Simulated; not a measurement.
# Quasiparticle gap of Ti2CO2 (MXene monolayer), part 2 of 2

How far does one-shot GW move the PBE gap of Ti2CO2 (MXene monolayer)?

PBE, then G0W0 on it, plane waves, PAW. Known limits of the many-body steps: not at the basis limit; coarse mesh for a sheet.

So far. Step 3 (Bands along the symmetry lines): The gap is indirect, with the least direct gap 0.36 eV higher.

## 4. G0W0 on the 9×9×1 mesh

G0W0 replaces the xc potential by the self-energy, built once from these orbitals. Only a window of levels is corrected, while the sums run over the empty bands that the input names. This step takes PAW set soft_1 files.

This step: G0W0 on PBE, plane waves, PAW; PAW set soft_1.

Input file input.yaml:

```yaml
crystal:
  lattice:
    - [3.0102786334, 0.0, 0.0]
    - [-1.5051393167, 2.606977769, 0.0]
    - [0.0, 0.0, 32.1]
  atoms:
    - { symbol: C, position: [0.0, 0.0, 0.5] }
    - { symbol: Ti, position: [0.3333333333, 0.6666666667, 0.5405404827] }
    - { symbol: Ti, position: [0.6666666667, 0.3333333333, 0.4594595173] }
    - { symbol: O, position: [0.6666666667, 0.3333333333, 0.5690138949] }
    - { symbol: O, position: [0.3333333333, 0.6666666667, 0.4309861051] }
  periodic: [true, true, false]
kpoints:
  mp_grid: { grid: [9, 9, 1] }
hamiltonian:
  xc: pbe
  pseudopotentials: { kind: paw, paw: { folder: soft_1 } }
scf:
  occupations: { method: fixed }
  convergence: { dr2_threshold: 1.0e-10 }
gw:
  n_empty_bands: 335
  ecut_chi: 70.0
  qp_bands: [v2, c2]
  qp_kpoints: band_edges
  screening: { model: contour_deformation }
```

Launch:

```console
$ dft run input.yaml --threads 3 --pin off --max-ram 92160MiB --backend cuda --events-out ev --progress --plain --runs-dir out --devices 1 --max-vram 13GiB
```

Numbers of over 12 decimals in the logs are rounded to 6 here.

Output:

```text
GPUs: using 1 of 1 available (devices: 1).
[...]
GPU FFT provider: cuFFT
GPU libraries: cuBLAS 13.8.2, cuFFT 12.4.0, cuSOLVER 12.3.4
Crystal: 5 atoms, lattice volume = 251.912 Å³
Basis set: ecut = 420 eV, 4763 PW (Γ)
Bands: 25, of which v1, the nominal top of the filled ones, is band 20 counted from 1 (19 counted from 0)
Symmetry: 12 space group operations
[...]
k-points: 12 of 81
[...]
GPU buffer pool allocated for 124416 grid points (all kernels)
[...]
SCF iter   1: F=—  HF=-6397.639068 eV  |F-HF|=—  |Δ(HF+E_count)|=         —  Δρ=1.02e-1  dr2=3.09e1  ethr=3.10e-3  ⟨swp⟩=6.2  Hψ=1732  notcnv=0  defer=27
[...]
SCF iter  14: F=-6390.418442 eV  HF=-6390.418442 eV  |F-HF|=6.37e-12  |Δ(HF+E_count)|=  7.09e-11  Δρ=1.19e-7  dr2=2.62e-11  ethr=1.00e-12  ⟨swp⟩=15.2  Hψ=1570  notcnv=0
SCF 1 converged in 14 iterations: F = -6390.418442 eV  dr2 = 2.62e-11
[...]
the band table was solved once the SCF had ended and its energy, with any forces and stress, was formed, with the checks that follow a solve (1958 applications of the Hamiltonian). They found nothing against the state; the energy, forces and stress were not computed again (output.eigenvalues in the input reference)
[...]
NSCF: frozen V_eff on 12 k-points
G₀W₀ screening: q 1/12
[... further progress lines ...]
[...]
SCF converged after 14 iterations
Free energy (F): -6390.418442 eV
[...]
Internal energy: -6390.418442 eV  (E = F + TS)
E sigma→0 (E₀):  -6390.418442 eV
Fermi energy:    -5.833643 eV
[...]
--- Band table (eV; the first three rows and the last of 12) ---
  k-point 0: bands = [... 16 lower, -10.3483, -6.9723, -5.8336, -5.8336, -5.1737, -5.1737, -4.3454, -4.3454, ... 1 higher]
  k-point 1: bands = [... 16 lower, -10.0580, -6.9805, -6.7969, -6.5100, -5.0259, -4.5780, -4.3487, -4.2139, ... 1 higher]
  k-point 2: bands = [... 16 lower, -9.7347, -8.4592, -7.1563, -7.0766, -5.2124, -4.4009, -4.0479, -3.5434, ... 1 higher]
  k-point 11: bands = [... 16 lower, -9.9217, -9.0070, -8.7018, -8.7018, -4.6455, -4.2169, -4.2169, -3.3944, ... 1 higher]
--- G₀W₀: contour deformation, 8 samples at zero and on the imaginary axis and 3 off it, 81 q-points, 335 empty bands' worth ---
  eigenvalues of the whole cell's RPA ε∞ on this k-mesh (on a slab, of 1 + 4πα/V) = 1.1653, 7.6861, 7.6861; static W/v taken at q = 0 is 0.341742
  gw.qp_kpoints: band_edges: 10 of 12 stored k-points solved, in 1 pass; an edge of the gap read off the rows below is read off those points alone
    valence top: of the k-points left out ik 9 came nearest to being solved in a further pass, in band 20 (counted from 1, as in the quasiparticle table): it holds the edge there only if its correction is more favourable than any solved in that band by at least 2.146 eV; those differ by 0.317 eV
    conduction bottom: of the k-points left out ik 9 came nearest to being solved in a further pass, in band 21 (counted from 1, as in the quasiparticle table): it holds the edge there only if its correction is more favourable than any solved in that band by at least 0.603 eV; those differ by 0.145 eV
  `?` marks the rows in doubt; gw_qp.tsv's column doubts and the gw_qp event give each row's grounds
    ik  band        ε_KS         Σx   Σc(E_QP)       V_xc       Z   E_QP_lin       E_QP  E_QP is
     0    19     -5.8336   -19.3237     1.1987   -18.4293  0.6560    -5.5374    -5.5293  root
     0    20     -5.8336   -19.3237     1.1987   -18.4293  0.6560    -5.5374    -5.5293  root
     0    21     -5.1737   -13.9949    -5.9178   -21.1786  0.6304    -4.0272    -3.9078  root ?
     0    22     -5.1737   -13.9949    -5.9178   -21.1786  0.6304    -4.0272    -3.9078  root ?
     1    19     -6.7969   -20.4046     2.6254   -17.8713  0.6466    -6.7059    -6.7049  root
     1    20     -6.5100   -18.6879     0.5227   -18.5515  0.6480    -6.1361    -6.1236  root
     1    21     -5.0259   -13.9180    -5.7428   -20.8768  0.6278    -3.9409    -3.8098  root ?
     1    22     -4.5780   -14.1389    -6.0273   -21.3781  0.6151    -3.4792    -3.3661  root ?
     2    19     -7.1563   -18.8023     1.0758   -18.0363  0.6421    -6.8555    -6.8464  root
     2    20     -7.0766   -20.9723     2.4686   -18.6860  0.6410    -6.8978    -6.8943  root
     2    21     -5.2124   -14.1683    -5.1619   -20.5053  0.6322    -4.1882    -4.0373  root ?
     2    22     -4.4009   -13.7745    -6.9874   -22.0504  0.6096    -3.1937    -3.1123  root
     3    19     -7.6565   -20.6384     2.5650   -18.2337  0.6337    -7.4990    -7.4963  root
     3    20     -7.4033   -19.0455     1.5732   -17.7041  0.6422    -7.1770    -7.1714  root
     3    21     -5.3799   -14.2136    -4.7992   -20.1555  0.6356    -4.4073    -4.2371  root ?
     3    22     -4.1062   -13.8103    -7.3736   -22.4944  0.6023    -2.8669    -2.7957  root
     4    19     -7.7355   -20.6693     2.8733   -17.8804  0.6362    -7.6521    -7.6511  root
     4    20     -7.3720   -19.3925     1.9569   -17.6049  0.6445    -7.2058    -7.2026  root
     4    21     -5.5138   -14.2256    -4.5432   -19.9503  0.6380    -4.5696    -4.3323  root ?
     4    22     -4.2160   -13.5519    -7.0153   -21.8114  0.6040    -3.0570    -2.9718  root
     5    19     -7.3010   -18.6294     0.9318   -18.0301  0.6395    -6.9790    -6.9685  root
     5    20     -6.8732   -21.2276     2.6881   -18.6926  0.6436    -6.7226    -6.7200  root
     5    21     -5.0871   -13.7059    -6.0175   -20.9638  0.6274    -3.9683    -3.8468  root ?
     5    22     -4.4092   -13.8665    -6.3214   -21.4077  0.6067    -3.3053    -3.1894  root ?
     6    19     -7.8299   -18.9137     1.5614   -17.6051  0.6322    -7.5837    -7.5771  root
     6    20     -7.4492   -21.1724     2.6940   -18.6437  0.6352    -7.2869    -7.2838  root
     6    21     -5.0915   -13.8723    -5.6342   -20.7098  0.6279    -4.0242    -3.8882  root ?
     6    22     -4.2055   -13.9022    -6.8289   -21.9959  0.6149    -3.0155    -2.9407  root
     7    19     -7.9546   -19.5747     2.1707   -17.5724  0.6315    -7.7895    -7.7861  root
     7    20     -7.8282   -20.8694     2.8265   -18.1607  0.6337    -7.7121    -7.7103  root
     7    21     -5.1398   -13.8717    -5.2845   -20.3199  0.6299    -4.1299    -3.9762  root ?
     7    22     -4.1406   -13.6869    -7.0388   -21.9800  0.6101    -2.9539    -2.8862  root
     8    19     -7.9154   -19.8403     2.3559   -17.6286  0.6329    -7.7736    -7.7712  root
     8    20     -7.8336   -21.1311     3.0921   -18.1081  0.6350    -7.7650    -7.7644  root
     8    21     -5.1711   -13.9242    -5.1676   -20.2475  0.6304    -4.1747    -4.0154  root ?
     8    22     -4.2405   -13.5497    -7.0708   -21.8788  0.6142    -3.0452    -2.9822  root
    11    19     -8.7018   -22.5233     3.7289   -18.9080  0.6114    -8.5899    -8.5882  root
    11    20     -8.7018   -22.5233     3.7289   -18.9080  0.6114    -8.5899    -8.5882  root
    11    21     -4.6455   -13.8319    -6.6275   -21.7473  0.6172    -3.4464    -3.3577  root
    11    22     -4.2169   -13.2300    -7.3721   -21.8761  0.6049    -3.0218    -2.9429  root
```

The job ended after 43 s (1 × NVIDIA H100 80GB HBM3 (shared by 6 runs) with 3 threads of AMD EPYC 7R13 (Zen 3), shared host; peak memory 1.8 GiB).

Numbers from this step:

```yaml
bands_summed: 355
plane_waves_in_the_screening_matrix: 319
q_points_in_the_mesh: 81
g0w0_gap_on_the_mesh: 1.197 eV
k_of_the_valence_top: 0, 0, 0
k_of_the_conduction_bottom: 0, 0.4444, 0
starting_gap_on_the_mesh: 0.3199 eV
z_at_the_valence_top: 0.6560
z_at_the_conduction_bottom: 0.6380
least_direct_g0w0_gap_on_the_computed_points: 1.622 eV
```

The gap on the mesh goes from 0.32 eV to 1.20 eV, a correction of +0.88 eV. The program marks an edge row as in doubt. Between the two edge states, bare exchange in place of the xc potential would open the gap by 6.62 eV, and correlation takes back 5.74 eV.

Limits: finite bands, cutoff and mesh; coarse mesh for a sheet. v1 is the top filled band, c1 the lowest empty one. Levels before and after the correction, in eV, zero at the valence-band top of each column:

|  | conduction bottom | valence top |
| --- | --- | --- |
| Kohn-Sham | 0.32 | 0.00 |
| G0W0 | 1.20 | 0.00 |

|  | level | occupation | energy (eV) |
| --- | --- | --- | --- |
| Kohn-Sham | Γ v2-v1 | 2 | 0.000 |
| Kohn-Sham | Γ c1-c2 | 0 | 0.660 |
| Kohn-Sham | (0 0.444 0) v2 | 2 | -1.902 |
| Kohn-Sham | (0 0.444 0) v1 | 2 | -1.538 |
| Kohn-Sham | (0 0.444 0) c1 | 0 | 0.320 |
| Kohn-Sham | (0 0.444 0) c2 | 0 | 1.618 |
| G0W0 | Γ v2-v1 | 2 | 0.000 |
| G0W0 | Γ c1-c2 | 0 | 1.622 |
| G0W0 | (0 0.444 0) v2 | 2 | -2.122 |
| G0W0 | (0 0.444 0) v1 | 2 | -1.673 |
| G0W0 | (0 0.444 0) c1 | 0 | 1.197 |
| G0W0 | (0 0.444 0) c2 | 0 | 2.558 |

How the two edges are built up, in eV (the quasiparticle level is the starting level plus Σx plus Σc less Vxc):

| run | edge | start | Σx | Σc | Vxc | Z | QP |
| --- | --- | --- | --- | --- | --- | --- | --- |
| G0W0 | valence top | -5.83 | -19.32 | 1.20 | -18.43 | 0.66 | -5.53 |
| G0W0 | conduction bottom | -5.51 | -14.23 | -4.54 | -19.95 | 0.64 | -4.33 |

The mesh misses an edge: the PBE gap is 0.32 eV on it and 0.30 eV over path and its own mesh together. Taking the shift of +0.88 eV as rigid gives 1.18 eV for the zone.

## 5. Spin-orbit coupling

The many-body steps leave out spin-orbit coupling, so its effect is taken from a two-component run, with twice the bands.

This step: DFT, PBE with spin-orbit coupling, plane waves, PAW; PAW set soft_1.

input.yaml: that of step 4 with these lines changed.

```diff
@@ -14,13 +14,17 @@
   mp_grid: { grid: [9, 9, 1] }
+  band_path:
+    path: [[0.0, 0.0, 0.0], [0.5, 0.0, 0.0], [0.3333333333, 0.3333333333, 0.0]]
+    npoints: 1
 hamiltonian:
   xc: pbe
-  pseudopotentials: { kind: paw, paw: { folder: soft_1 } }
+  pseudopotentials: { kind: paw_fr, paw: { folder: soft_1 } }
 scf:
-  occupations: { method: fixed }
-  convergence: { dr2_threshold: 1.0e-10 }
-gw:
-  n_empty_bands: 335
-  ecut_chi: 70.0
-  qp_bands: [v2, c2]
-  qp_kpoints: band_edges
-  screening: { model: contour_deformation }
+  occupations: { method: fermi_dirac, width: 0.02 }
+  n_extra_bands: 10
+magnetization:
+  noncollinear: true
+  spin_orbit: true
+output:
+  eigenvalues: true
+  forces: true
+  stress: true
```

Output:

```text
[...]
GPUs: using 1 of 1 available (devices: 1).
[...]
non-collinear run that drives no moment, with spin-orbit: no starting moment large enough to seed its density (crystal.atoms[].spin), no starting occupations that ask for one, no magnetisation constraint and no magnetic field, so the semilocal B_xc is pinned to zero
[...]
GPU FFT provider: cuFFT
GPU libraries: cuBLAS 13.8.2, cuFFT 12.4.0, cuSOLVER 12.3.4
Crystal: 5 atoms, lattice volume = 251.912 Å³
Basis set: ecut = 420 eV, 4763 PW (Γ), exchange–correlation on 48×48×432 points (8 copies of the dense FFT grid, shifted against one another)
Bands: 50, of which v1, the nominal top of the filled ones, is band 40 counted from 1 (39 counted from 0)
Symmetry: 12 space group operations + 12 with time reversal
[...]
k-points: 12 of 81
Projection manifold: j_resolved (fully-relativistic pseudo-atomic orbitals)
[...]
GPU buffer pool allocated for 124416 grid points (all kernels)
[...]
SCF iter   1: F=—  HF=-6397.788206 eV  |F-HF|=—  |Δ(HF+E_count)|=         —  Δρ=1.02e-1  dr2=3.09e1  dr2_m=0.00e0 (ungated)  ethr=3.10e-3  |M|=0.00e0 ∫|m|=0.00e0 μB  |m|>n=0.0e0 m-floor=0.0e0 τ_xc=0.0e0  β_m=0.30  ⟨swp⟩=10.4  Hψ=2034  notcnv=0
[...]
spin=Noncollinear: Resta preconditioning applied to the charge; magnetization (m_x, m_y, m_z) channels mix plain (no charge-response kernel on spin).
[...]
SCF converged after 9 iterations
Magnetization: |M| = 0.0000 μB,  M = (+0.0000, +0.0000, +0.0000) μB
Absolute magnetization: 0.0000 μB (∫|m|)
  site 0: m = (+0.0000, +0.0000, +0.0000) μB, |m| = 0.0000 μB  (R = 0.90 Å)
  site 1: m = (+0.0000, +0.0000, +0.0000) μB, |m| = 0.0000 μB  (R = 0.81 Å)
  site 2: m = (+0.0000, +0.0000, +0.0000) μB, |m| = 0.0000 μB  (R = 0.81 Å)
  site 3: m = (+0.0000, +0.0000, +0.0000) μB, |m| = 0.0000 μB  (R = 0.81 Å)
  site 4: m = (+0.0000, +0.0000, +0.0000) μB, |m| = 0.0000 μB  (R = 0.81 Å)
Free energy (F): -6390.561685 eV
[...]
Internal energy: -6390.561674 eV  (E = F + TS)
E sigma→0 (E₀):  -6390.561680 eV
Entropy (-TS):   -0.000011 eV (-0.002 meV/atom)
Fermi energy:    -5.684078 eV
[...]
--- Forces (eV/Å), atoms counted from 1 ---
  atom   1  C      0.00000000    -0.00000000     0.00000000
  atom   2  Ti     0.00000000    -0.00000000     0.10200948
  atom   3  Ti    -0.00000000     0.00000000    -0.10200948
  atom   4  O     -0.00000000    -0.00000000     0.04988102
  atom   5  O     -0.00000000     0.00000000    -0.04988102
  max |Σ_I F_I| component: 1.39e-17 eV/Å
--- 2D stress c σ (N/m, compression-positive) ---
        2.535861       0.000000       0.000000
        0.000000       2.535861       0.000000
        0.000000       0.000000       0.000000
  P = ½ c Tr σ = 2.5359 N/m
--- Band table (eV; the first three rows and the last of 12) ---
  k-point 0: bands = [... 36 lower, -5.8426, -5.8426, -5.8253, -5.8253, -5.1750, -5.1750, -5.1730, -5.1730, ... 6 higher]
  k-point 1: bands = [... 36 lower, -6.7972, -6.7972, -6.5101, -6.5101, -5.0262, -5.0262, -4.5783, -4.5783, ... 6 higher]
  k-point 2: bands = [... 36 lower, -7.1572, -7.1572, -7.0763, -7.0763, -5.2126, -5.2126, -4.4011, -4.4011, ... 6 higher]
  k-point 11: bands = [... 36 lower, -8.7032, -8.7032, -8.7008, -8.7008, -4.6457, -4.6457, -4.2178, -4.2178, ... 6 higher]
```

It took 8.7 s on 1 × NVIDIA H100 80GB HBM3 (shared by 6 runs) with 3 threads; peak memory 1 GiB; 13 s of CPU time.

Numbers from this step:

* gap: 0.2951 eV
* valence top at: Γ
* conduction bottom at: M
* least direct gap: 0.6503 eV
* cell height: 32.10 Å
* thickness between outer atoms: 4.431 Å
* ionisation potential (top face): 5.825 eV
* electron affinity (top face): 5.530 eV

The gap stands −0.01 eV against PBE.

With spin-orbit coupling the PBE gap goes from 0.304 eV to 0.295 eV, a change of −0.009 eV, read at the same corners and edge points and on the mesh. Added to the G0W0 gap, 1.181 eV (1.197 eV on the mesh, less 0.016 eV for edges off it), it gives 1.172 eV.

## 6. Summary of results

```json
{"PBE gap": "0.30 eV, indirect", "G0W0 gap on the mesh": "1.20 eV, from k = Γ to k = (0.000, 0.444, 0.000)", "G0W0 gap over the zone (rigid shift)": "1.18 eV", "with the spin-orbit change": "1.17 eV", "GW settings": "9×9×1 mesh, 335 empty bands, screening to 70 eV, PAW set soft_1 files", "known limits": "not at the basis limit; coarse mesh for a sheet"}
```

In words: G0W0 changes the gap by +0.88 eV, from 0.32 eV to 1.20 eV on the mesh: the valence edge shifts by +0.30 eV and the conduction edge by +1.18 eV on the run's own scale; in a sheet such absolute shifts are far from their band limit. Z is 0.66 and 0.64 at the edges, low enough that weight is lost to satellites. The GW step took 43 s, about 3.4 times the 13 s of the PBE step. Bands and cutoff are finite, so the gap is not at the basis limit. The miss can reach some tenths of an eV and take either sign; the mesh is an error of its own. The mesh in the plane is coarse for a sheet; gap and any exciton binding can still move on denser ones. The program marks a band-edge row as in doubt, so the gap is less sure than its digits.

[Paths, hosts, dates, memory and timing lines, banners, echoed tables and standing remarks are left out of the program output.]

[Logs are printed without paths, hosts, clocks, repeated set-up lines and the standing remarks that a program may print on its own settings, such as how far it seeks lower states.]

[Runs of the session that timed out or met a known fault of the program may be left out.]

[Cells called generated may have been cut or substituted from an entry of the Crystallography Open Database or the Materials Project.]

[Hosts, paths, dates, database ids (printed as entryN), source tags and the programs' standing remarks are cut or masked in the printed files.]
